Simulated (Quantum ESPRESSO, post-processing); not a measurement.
# 1T-NiI2, 1 layer: vacuum convergence, part 3 of 3

Wanted: the cheapest sound input for 1T-NiI2, 1 layer, from a series that sets result against time.

Quantum ESPRESSO 7.5; plane-wave DFT, PBE, GBRV ultrasoft pseudopotentials.

So far. Step 9 (Electrostatic potential): Counted from each run's own zero (the Fermi level), the vacuum level differs from the first run's by -1 meV.

### Step 10. SCF with pw.x: 10 Å of vacuum

File c8.in:

```
&control
  prefix = 'c8'
  outdir = './out'
  pseudo_dir = './pseudo'
  calculation = 'scf'
  tprnfor = .true.
/
&system
  ibrav = 0
  nat = 3
  ntyp = 2
  ecutwfc = 40
  ecutrho = 200
  occupations = 'smearing'
  smearing = 'fd'
  degauss = 0.004
  nspin = 2
  starting_magnetization(2) = 0.33
/
&electrons
  conv_thr = 1e-07
  mixing_beta = 0.4
  electron_maxstep = 120
  mixing_mode = 'local-TF'
/
ATOMIC_SPECIES
  I   126.9045  i_pbe_v1.uspp.F.UPF
  Ni  58.6934  ni_pbe_v1.4.uspp.F.UPF
CELL_PARAMETERS angstrom
  3.97000000000000 0.00000000000000 0.00000000000000
  -1.98500000000000 3.43812085302422 0.00000000000000
  0.00000000000000 0.00000000000000 12.40342311436556
ATOMIC_POSITIONS crystal
  I   0.666666666667 0.333333333333 0.403114523620
  Ni  0.000000000000 0.000000000000 0.500000000000
  I   0.333333333333 0.666666666667 0.596885476380
K_POINTS automatic
  6 6 1 0 0 0
```

On the command line:

```
OMP_NUM_THREADS=1 mpirun -n 4 pw.x -nk 2 -in c8.in > c8.out
```

The program printed:

```text
[banner, memory and clock lines left out]
Program PWSCF v.7.5 starts
[...]
Message from routine setup:
[...]
number of electrons       =        32.00
     number of Kohn-Sham states=           20
     kinetic-energy cutoff     =      40.0000  Ry
     charge density cutoff     =     200.0000  Ry
[...]
number of k points=     7  Fermi-Dirac smearing, width (Ry)=  0.0040
[...]
Dense  grid:    54513 G-vectors     FFT dimensions: (  36,  36, 108)
[...]
negative rho (up, down):  2.743E-04 1.108E-04
     Starting wfcs are   21 randomized atomic wfcs
[...]
negative rho (up, down):  2.102E-02 2.838E-03
[...]
estimated scf accuracy    <      40.77251559 Ry
     total magnetization       =     1.41 Bohr mag/cell
     absolute magnetization    =     1.92 Bohr mag/cell
[...]
negative rho (up, down):  1.193E-02 1.673E-03
[...]
estimated scf accuracy    <       1.28757483 Ry
     total magnetization       =     1.81 Bohr mag/cell
     absolute magnetization    =     1.88 Bohr mag/cell
[...]
negative rho (up, down):  1.649E-03 2.617E-04
[...]
estimated scf accuracy    <       0.25203601 Ry
     total magnetization       =     1.99 Bohr mag/cell
     absolute magnetization    =     2.08 Bohr mag/cell
[...]
negative rho (up, down):  1.190E-07 1.493E-04
[...]
estimated scf accuracy    <       0.03945104 Ry
     total magnetization       =     1.98 Bohr mag/cell
     absolute magnetization    =     2.08 Bohr mag/cell
[...]
negative rho (up, down):  0.000E+00 3.080E-07
[...]
estimated scf accuracy    <       0.00574968 Ry
     total magnetization       =     1.92 Bohr mag/cell
     absolute magnetization    =     2.03 Bohr mag/cell
[...]
estimated scf accuracy    <       0.00155852 Ry
     total magnetization       =     1.95 Bohr mag/cell
     absolute magnetization    =     2.04 Bohr mag/cell
[...]
negative rho (up, down):  2.598E-06 2.978E-05
[...]
estimated scf accuracy    <       0.00101225 Ry
     total magnetization       =     1.96 Bohr mag/cell
     absolute magnetization    =     2.05 Bohr mag/cell
[...]
negative rho (up, down):  1.930E-08 1.569E-05
[...]
estimated scf accuracy    <       0.00013538 Ry
     total magnetization       =     1.97 Bohr mag/cell
     absolute magnetization    =     2.06 Bohr mag/cell
[...]
negative rho (up, down):  3.306E-05 2.146E-04
[...]
estimated scf accuracy    <       0.00006100 Ry
     total magnetization       =     1.96 Bohr mag/cell
     absolute magnetization    =     2.05 Bohr mag/cell
[...]
negative rho (up, down):  2.797E-05 2.828E-04
[...]
estimated scf accuracy    <       0.00000767 Ry
     total magnetization       =     1.96 Bohr mag/cell
     absolute magnetization    =     2.05 Bohr mag/cell
[...]
negative rho (up, down):  3.932E-05 3.127E-04
[...]
estimated scf accuracy    <       0.00000082 Ry
     total magnetization       =     1.96 Bohr mag/cell
     absolute magnetization    =     2.05 Bohr mag/cell
[...]
negative rho (up, down):  5.031E-05 3.334E-04
[...]
the Fermi energy is     1.1739 ev
!    total energy              =    -474.54793677 Ry
     estimated scf accuracy    <       0.00000004 Ry
     smearing contrib. (-TS)   =      -0.00060845 Ry
     internal energy E=F+TS    =    -474.54732832 Ry
[...]
one-electron contribution =    -853.62717479 Ry
     hartree contribution      =     431.76607021 Ry
     xc contribution           =    -132.63029919 Ry
     ewald contribution        =      79.94407544 Ry
     total magnetization       =     1.96 Bohr mag/cell
     absolute magnetization    =     2.05 Bohr mag/cell
     convergence has been achieved in  12 iterations
     negative rho (up, down):  5.031E-05 3.334E-04
[...]
Total force =     0.149954     Total SCF correction =     0.000250
[...]
```

Wall time 17 s (4 MPI ranks of AMD EPYC 7R43, shared host); peak memory 0.49 GiB; 66 s of CPU time.

Read from the output:

- energy at zero smearing: -6456.5495 eV
- Fermi energy: 1.174 eV
- site moments: 0.2386, 1.119, 0.2386 μB

The program's own clock; routines nest. Time by routine:

```tsv
routine	wall time (s)	calls
PWSCF	16.02	1
electrons	13.78	1
c_bands	5.72	12
cegterg	4.77	84
h_psi	3.61	439
sum_band	3.49	12
fftw	3.19	10904
vloc_psi	3.08	439
newd	2.31	13
mix_rho	1.46	12
init_run	1.4	1
ffts	1.03	1403
v_of_rho	0.99	13
fft	0.69	338
```

### Step 11. Electrostatic potential

File c8.pot.in:

```
&inputpp
  prefix = 'c8'
  outdir = './out'
  filplot = 'c8.pot.dat'
  plot_num = 11
/
```

On the command line:

```
OMP_NUM_THREADS=1 mpirun -n 4 pp.x -in c8.pot.in > c8.pot.out
```

It took 2.2 s on 4 MPI ranks; peak memory 0.23 GiB.

This step gave:

- potential in the middle of the vacuum, over the Fermi level: 4.808 eV

Counted from each run's own zero (the Fermi level), the vacuum level differs from the first run's by -3 meV.

### Step 12. Self-consistent run: 8 Å of vacuum

c10.in is the input of step 10 with these lines changed:

```diff
@@ -1,3 +1,3 @@
 &control
-  prefix = 'c8'
+  prefix = 'c10'
   outdir = './out'
@@ -31,7 +31,7 @@
   -1.98500000000000 3.43812085302422 0.00000000000000
-  0.00000000000000 0.00000000000000 12.40342311436556
+  0.00000000000000 0.00000000000000 10.40342311436556
 ATOMIC_POSITIONS crystal
-  I   0.666666666667 0.333333333333 0.403114523620
+  I   0.666666666667 0.333333333333 0.384488831804
   Ni  0.000000000000 0.000000000000 0.500000000000
-  I   0.333333333333 0.666666666667 0.596885476380
+  I   0.333333333333 0.666666666667 0.615511168196
 K_POINTS automatic
```

On the command line:

```
OMP_NUM_THREADS=1 mpirun -n 4 pw.x -nk 2 -in c10.in > c10.out
```

The program printed:

```text
[banner, memory and clock lines left out]
Program PWSCF v.7.5 starts
[...]
Message from routine setup:
[...]
number of electrons       =        32.00
     number of Kohn-Sham states=           20
     kinetic-energy cutoff     =      40.0000  Ry
     charge density cutoff     =     200.0000  Ry
[...]
number of k points=     7  Fermi-Dirac smearing, width (Ry)=  0.0040
[...]
Dense  grid:    45689 G-vectors     FFT dimensions: (  36,  36,  90)
[...]
negative rho (up, down):  4.462E-05 4.916E-06
     Starting wfcs are   21 randomized atomic wfcs
[...]
negative rho (up, down):  2.165E-03 7.608E-05
[...]
estimated scf accuracy    <      40.61333895 Ry
     total magnetization       =     1.34 Bohr mag/cell
     absolute magnetization    =     1.86 Bohr mag/cell
[...]
negative rho (up, down):  2.136E-04 4.468E-06
[...]
estimated scf accuracy    <       1.31913123 Ry
     total magnetization       =     1.80 Bohr mag/cell
     absolute magnetization    =     1.87 Bohr mag/cell
[...]
estimated scf accuracy    <       0.24834446 Ry
     total magnetization       =     1.99 Bohr mag/cell
     absolute magnetization    =     2.08 Bohr mag/cell
[...]
negative rho (up, down):  0.000E+00 2.606E-07
[...]
estimated scf accuracy    <       0.04254607 Ry
     total magnetization       =     1.98 Bohr mag/cell
     absolute magnetization    =     2.07 Bohr mag/cell
[...]
estimated scf accuracy    <       0.00640964 Ry
     total magnetization       =     1.92 Bohr mag/cell
     absolute magnetization    =     2.02 Bohr mag/cell
[...]
estimated scf accuracy    <       0.00148427 Ry
     total magnetization       =     1.96 Bohr mag/cell
     absolute magnetization    =     2.04 Bohr mag/cell
[...]
negative rho (up, down):  8.990E-07 5.823E-06
[...]
estimated scf accuracy    <       0.00096553 Ry
     total magnetization       =     1.96 Bohr mag/cell
     absolute magnetization    =     2.05 Bohr mag/cell
[...]
negative rho (up, down):  3.043E-07 1.408E-05
[...]
estimated scf accuracy    <       0.00008910 Ry
     total magnetization       =     1.97 Bohr mag/cell
     absolute magnetization    =     2.06 Bohr mag/cell
[...]
negative rho (up, down):  2.858E-07 6.145E-05
[...]
estimated scf accuracy    <       0.00003892 Ry
     total magnetization       =     1.96 Bohr mag/cell
     absolute magnetization    =     2.05 Bohr mag/cell
[...]
negative rho (up, down):  2.285E-07 8.124E-05
[...]
estimated scf accuracy    <       0.00000344 Ry
     total magnetization       =     1.96 Bohr mag/cell
     absolute magnetization    =     2.05 Bohr mag/cell
[...]
negative rho (up, down):  3.424E-07 8.491E-05
[...]
estimated scf accuracy    <       0.00000051 Ry
     total magnetization       =     1.96 Bohr mag/cell
     absolute magnetization    =     2.05 Bohr mag/cell
[...]
negative rho (up, down):  3.273E-07 8.504E-05
[...]
the Fermi energy is     2.3270 ev
!    total energy              =    -474.54785508 Ry
     estimated scf accuracy    <       0.00000003 Ry
     smearing contrib. (-TS)   =      -0.00060948 Ry
     internal energy E=F+TS    =    -474.54724560 Ry
[...]
one-electron contribution =    -699.81851827 Ry
     hartree contribution      =     356.22010812 Ry
     xc contribution           =    -132.63089164 Ry
     ewald contribution        =       1.68205620 Ry
     total magnetization       =     1.96 Bohr mag/cell
     absolute magnetization    =     2.05 Bohr mag/cell
     convergence has been achieved in  12 iterations
     negative rho (up, down):  3.273E-07 8.504E-05
[...]
Total force =     0.149803     Total SCF correction =     0.000156
[...]
```

The job ended after 14 s (4 MPI ranks; peak memory 0.44 GiB).

Read from the output:

* free energy: -6456.5525 eV
* energy at zero smearing: -6456.5483 eV
* Fermi energy: 2.327 eV

The program's own clock; routines nest. Time by routine:

```tsv
routine	wall time (s)	calls
PWSCF	13.07	1
electrons	11.19	1
c_bands	5.5	12
cegterg	4.34	84
h_psi	3.25	419
fftw	2.84	10834
vloc_psi	2.75	419
sum_band	2.62	12
init_run	1.38	1
newd	1.21	13
mix_rho	1.12	12
v_of_rho	0.93	13
ffts	0.82	1169
fft	0.63	338
```

### Step 13. Electrostatic potential

File c10.pot.in:

```
&inputpp
  prefix = 'c10'
  outdir = './out'
  filplot = 'c10.pot.dat'
  plot_num = 11
/
```

On the command line:

```
OMP_NUM_THREADS=1 mpirun -n 4 pp.x -in c10.pot.in > c10.pot.out
```

Run time: 2.2 s. Hardware: 4 MPI ranks; peak memory 0.32 GiB.

Numbers from this step:

- potential in the middle of the vacuum, over the Fermi level: 4.798 eV

Counted from each run's own zero (the Fermi level), the vacuum level differs from the first run's by -13 meV.

### Step 14. The series side by side

All levels:

```tsv
level	vacuum level over the Fermi level (eV)	its change from the first (meV)	energy from the first (meV an atom)	SCF iterations	wall time (s)	peak memory (GiB)	CPU time (s)
24 Å of vacuum	4.811	0	0	16	47.05	0.81	186.4
18 Å of vacuum	4.81	-0.9147	0.01587	16	40.01	0.66	158.3
14 Å of vacuum	4.81	-0.8222	0.09256	14	23.39	0.54	91.86
12 Å of vacuum	4.81	-1.247	0.09265	14	25.43	0.51	100.2
10 Å of vacuum	4.808	-3.11	0.07792	12	17.07	0.49	66.49
8 Å of vacuum	4.798	-12.95	0.4507	12	14.12	0.44	54.79
```

### Step 15. Outcome

| Item | Value |
| --- | --- |
| vacuum level over the Fermi level, 24 Å of vacuum | 4.811 eV |
| cheapest step of the main series that, with all steps before it, keeps the vacuum level within 20 meV of the first | 8 Å of vacuum: -13 meV, 55 s of CPU time against 3.1 min |
| setting with the largest shift of the level | 8 Å of vacuum: -13 meV |

**Reading.** The cheapest step of the main series that, with all steps before it, keeps the vacuum level within 20 meV of the first is 8 Å of vacuum: -13 meV, 55 s of CPU time against 3.1 min. Over the series the energy moves by up to 0.451 meV an atom and the vacuum level by up to 13 meV. The level is read in the middle of the vacuum, where a short gap still holds the tails of both faces. The times come from a shared host and are rough. Peak memory is sampled during the run and can miss the peak. The geometry is as built, not relaxed.

[Logs are printed without paths, hosts, clocks, repeated set-up lines and the standing remarks that a program may print on its own settings, such as how far it seeks lower states.]

[Hosts, paths, dates, database ids (printed as entryN), source tags and the programs' standing remarks are cut or masked in the printed files.]

[Maps of the electrostatic potential energy from the unnamed code leave out the sawtooth potential of an applied field or a dipole correction, so their vacuum need not be flat; planar profiles and work functions include it.]
